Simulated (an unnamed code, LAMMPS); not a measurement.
# Glassy 57SiO2-36ZnO-7P2O5 (mol %) (128 atoms): from LDA to hybrid functionals, part 2 of 2

Wanted: a ladder of functionals for glassy 57SiO2-36ZnO-7P2O5 (mol %) (128 atoms) at one geometry.

unnamed code; Kohn-Sham DFT, PBE, PAW (set soft_2), plane waves.

The cell: 25 Si, 16 Zn, 6 P and 81 O. The quench rate of 25 K/ps is orders of magnitude faster than experiment. The starting topology of bonds comes from the classical model. The Brillouin zone is sampled at Γ only, in a cell whose shortest periodic width is 12 Å.

So far. Step 7 (Functional PBEsol): Forces differ from the reference by 75 meV/Å r.m.s., 5.3 % of their size; the pressure by -3.2 GPa and the gap by -0.047 eV. Step 8 (Another setting: scf.initial_density.chi_scale = 0.1 …): Forces differ from the reference by 0.013 meV/Å r.m.s., 9.0e-4 % of their size.

## (10) The reference in detail

With the settings judged, the reference run is read for its physics.

Neighbours are counted within 2.16 Å (O-Si), 2.50 Å (O-Zn), 1.98 Å (O-P).

Length of the force by element and coordination:

```
element  coordination  atoms  mean length of the force (eV/Å)  spread  least   most
      O           all     81                             2.04    1.11  0.430   5.25
      O             1      1                             1.18       0   1.18   1.18
      O             2     53                             1.95    1.14  0.430   5.25
      O             3     26                             2.30    1.03  0.558   4.78
      O             4      1                             1.00       0   1.00   1.00
      P           all      6                             3.18    1.65  0.980   5.48
     Si           all     25                             2.86   0.800   1.45   4.71
     Zn           all     16                             1.17   0.517  0.488   1.98
     Zn             4     15                             1.19   0.525  0.488   1.98
     Zn             5      1                            0.788       0  0.788  0.788
```

Löwdin charges by element and coordination (they lack the spilled electrons, 0.079 e an atom on average):

```
element  coordination  atoms  mean charge (e)  spread   least    most
      O           all     81           -0.881  0.0944   -1.02  -0.745
      O             1      1           -0.924       0  -0.924  -0.924
      O             2     53           -0.841   0.082   -1.02  -0.745
      O             3     26           -0.956  0.0697   -1.02  -0.808
      O             4      1           -0.979       0  -0.979  -0.979
      P           all      6             2.25  0.0186    2.23    2.28
     Si           all     25             1.76  0.0473    1.66    1.84
     Zn           all     16             1.50  0.0131    1.48    1.52
     Zn             4     15             1.50  0.0122    1.48    1.52
     Zn             5      1             1.48       0    1.48    1.48
```

States in the cell by windows of 1 eV, zero at the Fermi level; the larger projections on atomic orbitals stand beside the total:

```
from (eV)  to (eV)  total   O p  Zn d
      -10       -9   25.1  17.0   2.0
       -9       -8   57.2  32.9  14.9
       -8       -7   97.9  30.5  60.5
       -7       -6   85.9  37.5  41.0
       -6       -5   94.1  62.8  21.9
       -5       -4   89.9  73.2   9.8
       -4       -3   84.2  74.1   5.6
       -3       -2   53.2  48.6   2.4
       -2       -1   13.3  12.4   0.4
       -1        0    4.0   3.8   0.0
        0        1    2.1   0.3   0.0
        1        2    5.6   0.9   0.0
        2        3   10.3   1.6   0.0
        3        4   11.3   1.3   0.0
        4        5   22.8   2.0   0.0
```

The curve was stored every 0.100 eV, coarse against its broadening of 0.08 eV, so these counts are rough.

Between -24 and -10 eV lie 203 more states.

The levels nearest the highest filled one (over half full), pooled over k-points and spins:

```
level less the highest filled one (eV)  occupation
                                 -1.31           2
                                 -1.28           2
                                 -1.18           2
                                 -1.07           2
                                -0.235           2
                                     0           2
                                  1.06           0
                                  1.61           0
                                  2.37           0
                                  2.47           0
                                  2.67           0
                                  2.82           0
```

Electrostatic potential energy in the ab plane at fractional z = 0.270, with atoms of Si and Zn and O within 0.2 Å of it. With pseudopotentials it is smooth inside the atoms' cores, unlike the true potential.

Ten even steps from '0' (-41 eV) to '9' (10 eV), each cell a mean:
```
9999999999999998754689985323689999
9999999999999973247789983101589999
9988999999999940038999985324689999
9988999999999863369999998778899999
9999988889888521368999998679999999
9999986677446400058999995237999999
9999987788557632478999997458999999
9999998899999887889999999888999999
9999999999999999999999999988899999
9999877889999999999999999963489999
9998622478999999999999999830169999
9997300058999999999999999974599999
9865410268999999999999999999999999
9300476789999999999999999999999999
8411699999999976789999999999999999
6446899999999720168888999999999998
3004799998888831277656899998998667
5225546885335888885213688875562004
8776101662002689985223688620023126
9998524873114799998657888610016789
9999999987668999984358998752258999
9999999999999999961028999986579999
9999999999999999874369999987679999
9999999999999998765689998778899999
```
Columns run along a (12.2 Å; values clipped at the 3rd and 97th percentile), rows up along b (12.2 Å). Atoms in or near the plane, at fractional coordinates: Si at (0.81, 0.19), Zn at (0.77, 0.93), Zn at (0.31, 0.21), O at (0.81, 0.56), O at (0.47, 0.89), O at (0.15, 0.22), O at (0.08, 0.42), O at (0.56, 0.10), O at (0.45, 0.33), O at (0.93, 0.25).

Valence density in the ab plane at fractional z = 0.270, with atoms of Si and Zn and O within 0.2 Å of it. It is the smooth field of the valence electrons, not physical close to the nuclei.

Ten steps, logarithmic in the rise over the least value, from '0' (0 e/Å³) to '9' (22 e/Å³), each cell a mean:
```
0000000000000012221111112564210000
0111000000000135542111114897310000
1233200000000247753100012564200000
1233210000000135542000001221000000
0111111111222122221000012332100000
0000012223443211111000024653100000
0000001123443212221000013543100000
0000000011221111221000001221100000
0000000000000000000000000122210000
0000111100000000000000000245531000
0000112110000000000000001357641000
0011111121100000000000000145421000
1344321122110000000000000011100000
2576521111100011100000000000000000
2566420000000134320000000000000000
1233210000001357631000000000000111
2112211000111356532221100000013443
2123454223543223223564211111135764
2123676436995210012564211211135664
0012565324874100012332111111122321
0000121111221000135542100122321100
0000000000000000146763100123432000
0000000000000000135542000123431000
0000000000000000122221000122211000
```
Columns run along a (12.2 Å), rows up along b (12.2 Å). Atoms in or near the plane, at fractional coordinates: Si at (0.81, 0.19), Zn at (0.77, 0.93), Zn at (0.31, 0.21), O at (0.81, 0.56), O at (0.47, 0.89), O at (0.15, 0.22), O at (0.08, 0.42), O at (0.56, 0.10), O at (0.45, 0.33), O at (0.93, 0.25).

Mean Löwdin charges: O -0.88, P +2.25, Si +1.76, Zn +1.50 e (they miss 1.3 % of the electrons, so they add up to more than the cell's charge).

## (11) Distances and neighbours

Bonds and neighbours are counted at the geometry of the runs.

Density 2.98 g/cm³, 14.04 Å³ an atom.

g(r), total and by pair (bins of 0.2 Å):

```
r (Å)  total   O-O   O-Si  O-Zn    O-P  Si-Si  Si-Zn
 1.40   0.28  0.00   0.16  0.00   4.06   0.00   0.00
 1.60   3.80  0.00  12.70  0.00  11.25   0.00   0.00
 1.80   0.27  0.00   0.58  0.79   0.00   0.00   0.00
 2.00   1.01  0.00   0.10  6.22   0.00   0.00   0.00
 2.20   0.22  0.00   0.00  1.40   0.00   0.00   0.00
 2.40   0.43  0.88   0.06  0.30   0.00   0.00   0.00
 2.60   1.77  4.32   0.00  0.08   0.00   0.00   0.26
 2.80   0.57  1.17   0.00  0.07   0.00   0.28   0.68
 3.00   0.61  0.63   0.04  0.49   0.00   2.48   1.74
 3.20   0.95  0.89   0.17  0.42   0.15   4.08   3.83
 3.40   1.01  1.07   0.88  0.91   0.64   0.21   2.01
 3.60   0.85  0.57   1.11  1.27   1.47   0.00   0.69
 3.80   0.95  0.72   1.46  1.12   1.73   0.15   0.38
 4.00   1.15  0.63   2.12  1.25   1.84   0.42   0.67
 4.20   1.15  0.70   1.84  1.31   2.00   0.64   0.50
 4.40   0.98  0.80   0.95  1.76   0.91   0.48   0.74
 4.60   1.16  1.05   0.91  1.82   0.77   1.42   1.34
 4.80   1.01  1.23   0.89  0.62   0.70   1.19   1.47
 5.00   1.10  1.57   0.57  0.70   0.95   1.29   0.92
 5.20   1.08  1.42   0.73  0.66   0.66   1.60   1.40
 5.40   1.01  1.17   0.90  0.72   0.95   1.65   0.68
 5.60   0.84  0.77   0.87  0.83   0.79   0.88   1.14
 5.80   0.96  0.96   0.88  0.82   1.22   1.29   1.00
 6.00   0.93  0.82   1.14  0.70   1.26   0.57   1.29
```

Bonds by pair of elements; cutoffs follow the first minimum of g(r), held within bounds set by covalent radii, and pairs that aren't listed don't count as bonded:

```
pair A-B  cutoff (Å)  bonds  mean length (Å)  spread (Å)  shortest (Å)  B about A  A about B
    O-Si        2.16    100             1.62       0.062          1.48       1.24          4
    O-Zn         2.5     65             2.04       0.118          1.85      0.802       4.06
     O-P        1.98     24             1.53       0.027          1.49      0.296          4
```

How many atoms have how many bonded neighbours:

```
element  mean  1   2   3   4  5
      O  2.33  1  53  26   1  0
      P     4  0   0   0   6  0
     Si     4  0   0   0  25  0
     Zn  4.06  0   0   0  15  1
```

Oxygen atoms by the number of network formers (Si, P, Ge, B, Al, As, Ga) bound to them:

```
network formers bound to O  O atoms  per cent
                         0        0         0
                         1       38      46.9
                         2       43      53.1
```

Network units: each former by its oxygen neighbours and how many of them bridge to another former:

```
former  O neighbours  bridging O  atoms
    Si             4           2      9
    Si             4           3      9
    Si             4           4      7
     P             4           1      1
     P             4           2      3
     P             4           3      2
```

Rings of the network by King's shortest-path rule, up to 12 atoms, one path for each pair of neighbours; H, halogens, alkali and alkaline-earth atoms are left out, and the last column divides by all other atoms, bonded or not:

```
ring size (atoms)  rings  per network atom
                4     12             0.094
                6      5             0.039
                8     32              0.25
               10     45             0.352
               12     24             0.188
```

First main peaks of g(r), for some of the pairs, lie near 2.6 Å (O-O), 1.6 Å (O-Si), 2.0 Å (O-Zn), 1.5 Å (O-P), 3.1 Å (Si-Si) and 3.2 Å (Si-Zn). Counting bonds as in the table, 65 % of O atoms have 2, all P atoms have 4, all Si atoms have 4 and 94 % of Zn atoms have 4 bonded neighbours. Counting bonds to Si and P alone, not to Zn, 53 % of the oxygens join two of these atoms and 47 % one. Rings of 10 atoms are the most common (38 % of those counted); sizes run from 4 to 12, where the search stops.

The surroundings of Zn29, which has 5 bonded neighbours where the commonest count for Zn is 4, nearest first, numbered as they follow in the input and with coordinates relative to it.

```
atom      x      y      z  distance (Å)  bonds  Löwdin charge (e)     Fx     Fy  Fz (eV/Å)
Zn29   0.00   0.00   0.00          0.00      5               1.48  -0.78   0.12      -0.05
O107   0.77   1.75   0.40          1.96      3              -1.00   0.35  -4.59       1.30
 O71  -1.50   0.01  -1.44          2.08      3              -1.00   1.97  -1.03      -0.11
O109   1.38  -0.41  -1.55          2.12      3              -0.95  -2.53  -0.14       0.25
 O60  -0.20  -2.14   0.21          2.16      3              -0.97   0.58   0.33       0.54
 O81  -1.05   0.12   2.03          2.29      3              -0.92  -0.10  -0.55       0.03
Zn31  -0.27  -1.60  -1.78          2.41      4               1.49  -0.84  -1.10      -0.99
Zn30   0.95   0.90   2.15          2.51      4               1.50   0.06   0.68       1.85
```

The column of bonds counts only the pairs O-Si within 2.16 Å, O-Zn within 2.50 Å, O-P within 1.98 Å; other neighbours, such as metal atoms beside each other in a compound, aren't counted, and periodic images can show an atom twice.

## (12) Outcome

| Quantity | Value |
| --- | --- |
| free energy per atom | -934.1717 eV/atom |
| pressure | 4.626 GPa |
| r.m.s. force component | 1.407 eV/Å |
| gap (highest filled to lowest empty level) | 1.056 eV |
| wall time of the 6 DFT runs | 19 min |

In words: In order of size, the gap is 0.953 eV (LDA), 1.01 eV (PBEsol), 1.06 eV (PBE), 1.54 eV (r2SCAN) and 2.73 eV (HSE06). Among the changes of functional, dispersion, potentials or spin set against this reference, functional HSE06 moves the forces most, by 212 meV/Å r.m.s. (15 %). The gap changes by +1.67 eV with HSE06.

Between filled and empty levels lie 1.06 eV (at Γ alone); a semilocal functional tends to put such gaps too low. In a disordered cell it changes from sample to sample, and tail or defect levels can set it. Counting bonds as in the table, 65 % of O atoms have 2, all P atoms have 4, all Si atoms have 4 and 94 % of Zn atoms have 4 bonded neighbours.

**Limits.** The force components of 1.4 eV/Å r.m.s. reflect the temperature of the frame as well as the gap between the generating potential and DFT. The pressure of 4.6 GPa is that of one thermal frame, in which the classical model's bond lengths enter as well as the volume, without the kinetic term.

Measured cost of this study's runs, whether or not they are used above (Zn16Si25P6O81, 128 atoms), on shared hosts:

| program | run | level | k-mesh | cutoff | hardware | runs | wall time |
| --- | --- | --- | --- | --- | --- | --- | --- |
| unnamed code | SCF and DOS | PBE | 1×1×1 | 420 eV | 4 threads of Arm Neoverse V2 | 2 | 53 to 58 s each |
| unnamed code | SCF and DOS | HSE06 | 1×1×1 | 420 eV | 4 threads of Arm Neoverse V2 | 1 | 14 min |
| unnamed code | SCF and DOS | r2SCAN | 1×1×1 | 500 eV | 4 threads of Arm Neoverse V2 | 1 | 1.8 min |
| unnamed code | SCF and DOS | LDA | 1×1×1 | 420 eV | 4 threads of Arm Neoverse V2 | 1 | 53 s |
| unnamed code | SCF and DOS | PBEsol | 1×1×1 | 420 eV | 4 threads of Arm Neoverse V2 | 1 | 52 s |

[Logs are printed without paths, hosts, clocks, repeated set-up lines and the standing remarks that a program may print on its own settings, such as how far it seeks lower states.]

[Hosts, paths, dates, database ids (printed as entryN), source tags and the programs' standing remarks are cut or masked in the printed files.]
